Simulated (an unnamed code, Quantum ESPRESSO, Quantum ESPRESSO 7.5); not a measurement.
**black arsenene, 1 layer: simulated STM images**

Aim: filled- and empty-state images of black arsenene, 1 layer in the Tersoff-Hamann picture.

Program: Quantum ESPRESSO 7.5. Level of theory: plane-wave DFT, PBE, GBRV ultrasoft pseudopotentials (geometry and cross-check by the unnamed code with PAW datasets; geometry under PBE). Results are calculated unless marked as measured.

This is a report of a sequence of runs, with most program output left out.

## (1) The structure

The cell holds 4 atoms: 4 As. Its edges and angles: a = 4.750 Å, b = 3.680 Å, c = 18.480 Å, α = 90.0°, β = 90.0°, γ = 90.0°. It derives from As. Vacuum lies along c.

## (2) Geometry from the unnamed code

The geometry comes first, from a plane-wave PAW code, so that the later runs on this slab share one structure.

input.yaml reads:

```yaml
crystal:
  lattice:
    - [4.75, 0.0, 0.0]
    - [0.0, 3.68, 0.0]
    - [0.0, 0.0, 18.48]
  atoms:
    - { symbol: As, position: [0.09, 0.0, 0.4329004329] }
    - { symbol: As, position: [0.41, 0.5, 0.4383116883] }
    - { symbol: As, position: [0.91, 0.0, 0.5670995671] }
    - { symbol: As, position: [0.59, 0.5, 0.5616883117] }
kpoints:
  mp_grid: { grid: [8, 8, 1] }
hamiltonian:
  xc: pbe
scf:
  occupations: { method: fermi_dirac, width: 0.05 }
  convergence: { dr2_threshold: 1.0e-08 }
relax:
  f_tol: 0.02
output:
  write_potential: true
  write_density: true
  volumetric_format: npy
```

Launch:

```
> dft run input.yaml --threads 4 --pin off --max-ram 8192MiB --backend cpu --events-out ev --progress --plain --runs-dir out
```

Run time: 11 s. Hardware: 4 threads of Arm Neoverse V2, shared host; peak memory 0.72 GiB.

The steps of the relaxation:

| step | energy less that of the first step (eV) | largest force component (eV/Å) |
| --- | --- | --- |
| 1 | 0.0000 | 1.5995 |
| 2 | -0.2630 | 0.6125 |
| 3 | -0.3480 | 0.0405 |
| 4 | -0.3483 | 0.0048 |

Forces are held to the 4 operations that the run works with; a distortion that breaks them can't arise in this run.

The atoms that moved most (Å):

| atom | dx | dy | dz | length |
| --- | --- | --- | --- | --- |
| As4 | -0.089 | 0.000 | 0.058 | 0.107 |
| As2 | 0.089 | 0.000 | -0.058 | 0.107 |
| As3 | 0.089 | 0.000 | -0.042 | 0.098 |
| As1 | -0.089 | 0.000 | 0.042 | 0.098 |

Final coordinates:

```xyz
4
Lattice="4.7500 0.0000 0.0000 0.0000 3.6800 0.0000 0.0000 0.0000 18.4800" Properties=species:S:1:pos:R:3
As    0.3384    0.0000    8.0418
As    2.0367    1.8400    8.0419
As    4.4116    0.0000   10.4382
As    2.7133    1.8400   10.4381
```

The relaxation lowers the energy by 87 meV an atom.

This step gave:

- free energy: -19424.3883 eV
- Fermi energy: -0.2585 eV
- gap by band count: 0.7919 eV
- symmetry operations: 4

## (3) Self-consistent run

Both faces are alike, so no dipole correction is needed.

Level of this step: plane-wave DFT, PBE, GBRV ultrasoft pseudopotentials (Quantum ESPRESSO 7.5).

scf.in reads:

```
&control
  prefix = 'scf'
  outdir = './out'
  pseudo_dir = './pseudo'
  calculation = 'scf'
  tprnfor = .true.
/
&system
  ibrav = 0
  nat = 4
  ntyp = 1
  ecutwfc = 40
  ecutrho = 200
  occupations = 'smearing'
  smearing = 'gaussian'
  degauss = 0.01
/
&electrons
  conv_thr = 1e-07
  mixing_beta = 0.4
  electron_maxstep = 120
  mixing_mode = 'local-TF'
/
ATOMIC_SPECIES
  As  74.9216  as_pbe_v1.uspp.F.UPF
CELL_PARAMETERS angstrom
  4.75000000000000 0.00000000000000 0.00000000000000
  0.00000000000000 3.68000000000000 0.00000000000000
  0.00000000000000 0.00000000000000 18.48000000000000
ATOMIC_POSITIONS crystal
  As  0.071238331714 -0.000000000000 0.435164282021
  As  0.428785463578 0.500000000000 0.435165363160
  As  0.928761668286 -0.000000000000 0.564835717979
  As  0.571214536422 0.500000000000 0.564834636840
K_POINTS automatic
  8 8 1 0 0 0
```

Launch:

```
> OMP_NUM_THREADS=1 mpirun -n 4 pw.x -nk 4 -in scf.in > scf.out
```

Numbers from this step:

| Quantity | Value |
| --- | --- |
| free energy | -2191.5463 eV |
| Fermi energy | -1.096 eV |

## (4) Electrostatic potential

The electrostatic potential (plot_num = 11) is written and averaged over planes.

pot.in reads:

```
&inputpp
  prefix = 'scf'
  outdir = './out'
  filplot = 'pot.dat'
  plot_num = 11
/
```

Launch:

```
> OMP_NUM_THREADS=1 mpirun -n 4 pp.x -in pot.in > pot.out
```

Numbers from this step:

| Property | Result |
| --- | --- |
| slope of the potential above | -6.64e-5 eV/Å |
| upper vacuum line continued to the top atoms, over the Fermi level | 4.201 eV |
| slope of the potential below | -8.40e-5 eV/Å |
| lower vacuum line continued to the bottom atoms, over the Fermi level | 4.200 eV |
| vacuum level at the upper face over a Fermi level inside the gap | 4.201 eV |
| vacuum level at the lower face over a Fermi level inside the gap | 4.201 eV |

The potential energy, planar mean oscillates, so the rows of the table below give means over windows of 1 Å about each position, cut where the curve ends. Its maxima inside the range that stand out by 2 % of the span (Å: eV): 8.1: 31.9, 9.2: 0.737, 10.4: 31.9. Its minima: 7.4: -2.04, 8.8: -2.69, 9.7: -2.69, 11.1: -2.04.

Electrostatic potential energy of an electron; zero at the Fermi level, which the smearing puts inside the gap. Table of potential energy, planar mean by z; means over each step:

| z (Å) | potential energy, planar mean (eV) |
| --- | --- |
| 0 | 4.20 |
| 1 | 4.20 |
| 2 | 4.20 |
| 3 | 4.20 |
| 4 | 4.20 |
| 5 | 4.19 |
| 6 | 3.99 |
| 7 | 1.19 |
| 8 | 20.5 |
| 9 | -0.0539 |
| 10 | 11.7 |
| 11 | 8.42 |
| 12 | 3.36 |
| 13 | 4.15 |
| 14 | 4.20 |
| 15 | 4.20 |
| 16 | 4.20 |
| 17 | 4.20 |
| 18 | 4.20 |

The vacuum is flat to 0.1 meV/Å, so its level is well defined. Inside the slab the curve depends on the local part of the pseudopotentials; only the vacuum level has a meaning of its own.

## (5) Non-self-consistent run on a denser mesh

An energy window needs more k-points and empty bands than the ground state, and tightly converged tails in the vacuum.

nscf.in is the input of step 3 with these lines changed:

```diff
@@ -1,7 +1,6 @@
 &control
-  prefix = 'scf'
+  prefix = 'nscf'
   outdir = './out'
   pseudo_dir = './pseudo'
-  calculation = 'scf'
-  tprnfor = .true.
+  calculation = 'nscf'
 /
@@ -16,5 +15,6 @@
   degauss = 0.01
+  nbnd = 18
 /
 &electrons
-  conv_thr = 1e-07
+  conv_thr = 1e-09
   mixing_beta = 0.4
@@ -22,2 +22,3 @@
   mixing_mode = 'local-TF'
+  diago_full_acc = .true.
 /
@@ -35,2 +36,2 @@
 K_POINTS automatic
-  8 8 1 0 0 0
+  14 18 1 0 0 0
```

Launch:

```
> cp -r out/scf.save out/nscf.save
> cp out/scf.xml out/nscf.xml
> OMP_NUM_THREADS=1 mpirun -n 4 pw.x -nk 1 -in nscf.in > nscf.out
```

Read from the output:

```
Fermi energy : -1.106 eV
```

## (6) Image for the window -1 to 0 eV

plot_num = 10 sums |ψ|² between emin and emax. In the Tersoff-Hamann picture the current is taken as proportional to this sum, best at low bias; filled states show at negative sample bias.

ildos0.in reads:

```
&inputpp
  prefix = 'nscf'
  outdir = './out'
  filplot = 'ildos0.dat'
  plot_num = 10
  emin = -2.106
  emax = -1.106
/
```

Launch:

```
> OMP_NUM_THREADS=1 mpirun -n 4 pp.x -in ildos0.in > ildos0.out
```

This step gave:

* corrugation, -1 to 0 eV, current set at 2.5 Å: 1.059 Å
* corrugation, -1 to 0 eV, current set at 3.5 Å: 0.7422 Å
* decay constant κ of the states from -1 to 0 eV (the density falls as exp(−2κz)): 1.310 Å⁻¹

Window -1 to 0 eV. Table of planar mean of the window's density by height over the top atom:

| height over the top atom (Å) | planar mean of the window's density (e/Å³) |
| --- | --- |
| 1.50 | 0.00140 |
| 1.70 | 8.1e-4 |
| 1.90 | 4.7e-4 |
| 2.10 | 2.7e-4 |
| 2.30 | 1.5e-4 |
| 2.50 | 9.0e-5 |
| 2.70 | 5.2e-5 |
| 2.90 | 3.1e-5 |
| 3.10 | 1.8e-5 |
| 3.30 | 1.1e-5 |
| 3.50 | 6.4e-6 |
| 3.70 | 3.8e-6 |
| 3.90 | 2.3e-6 |
| 4.10 | 1.4e-6 |
| 4.30 | 8.2e-7 |
| 4.50 | 5.0e-7 |
| 4.70 | 3.1e-7 |
| 4.90 | 1.9e-7 |

Density over a1 and a2. Window -1 to 0 eV about the Fermi level; constant height, 2.5 Å over the top atom.

Ten even steps from '0' (0.20 × 1e-4 e/Å³) to '9' (2.33 × 1e-4 e/Å³), each cell a mean:
```
987643100000001111111123467899
886542100000001111111123457899
776432100000111222111122456778
665421000001122222222222345666
543321000011223333322222234455
432210000012334554433222223344
322100000122455666543322222233
211100000123567777654322111222
110000001134578888765422111111
110000001234678999875432111111
100000001235689999875432111111
100000001234679999875432111111
110000001134678998765432111111
111000000123567787654322111122
221100000123456666554322122222
332210000012345555443222223333
443211000011233444332222234445
654321000001122333222222345566
765432100000112222211122346677
876532100000011111111123456788
987643100000001111111123467899
987643100000000111111123567899
```
Columns: a1 from 0 to 0.978; rows upwards: a2 from 0 to 0.969.

Tip height over the top atom over a1 and a2. Window -1 to 0 eV about the Fermi level; constant current, set by the mean density at 2.5 Å.

Ten even steps from '_' (1.76 Å) to '@' (2.80 Å), each cell a mean:
```
@@@@@@%%##**++==::______..::--------------++**##%%%%@@@@@@@@
@@@@@@%%##**++==::____..::--==========--==++**##%%%%@@@@@@@@
@@@@%%%%##**==--......::====++++++++++====++++**##%%%%@@@@@@
%%%%%%##**++==::....::==++++**********++++++++**####%%%%@@@@
%%%%##**++==--::..::==++****##########****++++****####%%%%%%
####****++--::..::--++****##%%%%%%%%####****++++****########
****++++==::....--==++**##%%%%%%%%%%%%%%##****++++++********
++++====::....::--++**##%%%%@@@@@@@@%%%%####**++====++++++++
====--::..__..::==++**##%%@@@@@@@@@@@@%%%%##**++==========++
----::..____..::==++##%%%%@@@@@@@@@@@@@@%%##**++==--------==
----::..____..--==**##%%%%@@@@@@@@@@@@@@%%%%##**==--::::----
----::..____..::==**##%%%%@@@@@@@@@@@@@@%%##**++==----------
====--::..__..::==++####%%@@@@@@@@@@@@@@%%##**++==----======
++++==--::....::==++**##%%%%@@@@@@@@@@%%%%##**++======++++++
****++==--::....--==**####%%%%@@@@%%%%%%####**++++++++******
####**++==--::..::--++**####%%%%%%%%%%####**++++++****######
%%####**++==--::::::==++**############****++++++**######%%%%
%%%%%%##**++--::..::--==++**************++++++**####%%%%%%%%
@@@@%%%%##**==--....::--==++++++++++++++==++++**##%%%%@@@@@@
@@@@%%%%##**++--::....::--======++========++**####%%@@@@@@@@
@@@@@@%%##**++==::______::----==----------++**##%%%%@@@@@@@@
@@@@@@%%####++==::______..::--------::::--++**##%%%%@@@@@@@@
```
Columns: a1 from 0 to 0.978; rows upwards: a2 from 0 to 0.969.

Density over a1 and a2. Window -1 to 0 eV about the Fermi level; constant height, 3.5 Å over the top atom.

Ten even steps from '0' (0.16 × 1e-5 e/Å³) to '9' (1.15 × 1e-5 e/Å³), each cell a mean:
```
987543111011122334444456789999
887543110011122344445556788899
876532110011233444555456778888
765432100011233455555556677777
654321100122334555555555666776
543321101122346666666655566655
433211001123456777776655555555
443211011123567888887655555544
332111001234577899888765554444
322110011234678999888765444433
322110001235678999987766544333
321110011234678999988765444433
322111001234678899888765544444
433211011123567888887665555544
433211001123556777776655555555
543321001122446667766656565655
654321100112345556665555666666
665422100112233455555556667777
876532110012234444555556778888
876532110011123344445456788899
987543111011122344444556788899
986642210011122333444566778999
```
Columns: a1 from 0 to 0.978; rows upwards: a2 from 0 to 0.969.

Tip height over the top atom over a1 and a2. Window -1 to 0 eV about the Fermi level; constant current, set by the mean density at 3.5 Å.

Ten even steps from '0' (3.04 Å) to '9' (3.70 Å), each cell a mean:
```
998765321001234566666778899999
988765320001235566667788899999
887755321012345666777777888999
887654211123456677777777888999
876653211134567778778887778888
766542111235667788887778887887
665432111345678888888877777777
554321012356788899988877777767
553211002456789999998887776666
543210012466789999999887766666
543200003457789999999987776655
543210012456789999999877666665
543210002456789999998887776666
554321012356788999888877777767
655432011346778899988877777777
765532111245677888887878887877
776543211234567778787877778888
887654211123556677777777888988
887754211013345666777777888999
988765320012345566667778889999
988765321001235566666788899999
998765430000234555677778999999
```
Columns: a1 from 0 to 0.978; rows upwards: a2 from 0 to 0.969.

Density of the states in the window in the ca plane at fractional y = 0.500, with atoms of As within 0.2 Å of it.

Ten steps, logarithmic in the rise over the least value, from '0' (0.00 × 1e-2 Å⁻³) to '9' (3.46 × 1e-2 Å⁻³), each cell a mean:
```
00000000000000001111112333211000000000000000
00000000000000001122224565421000000000000000
00000000000000012455445777653100000000000000
00000000000000135788767755775310000000000000
00000000000001247998888789886410000000000000
00000000000001257989688878986410000000000000
00000000000001247879587789875310000000000000
00000000000000135777776566653100000000000000
00000000000000012467764333321000000000000000
00000000000000001234542111110000000000000000
00000000000000011112222111111000000000000000
```
Columns run along c (18.5 Å), rows up along a (4.8 Å). Atoms in or near the plane, at fractional coordinates: As at (0.44, 0.43), As at (0.56, 0.57).

(Continued in part 2 of 2.)

[Logs are printed without paths, hosts, clocks, repeated set-up lines and the standing remarks that a program may print on its own settings, such as how far it seeks lower states.]

[Hosts, paths, dates, database ids (printed as entryN), source tags and the programs' standing remarks are cut or masked in the printed files.]

[Maps of the electrostatic potential energy from the unnamed code leave out the sawtooth potential of an applied field or a dipole correction, so their vacuum need not be flat; planar profiles and work functions include it.]
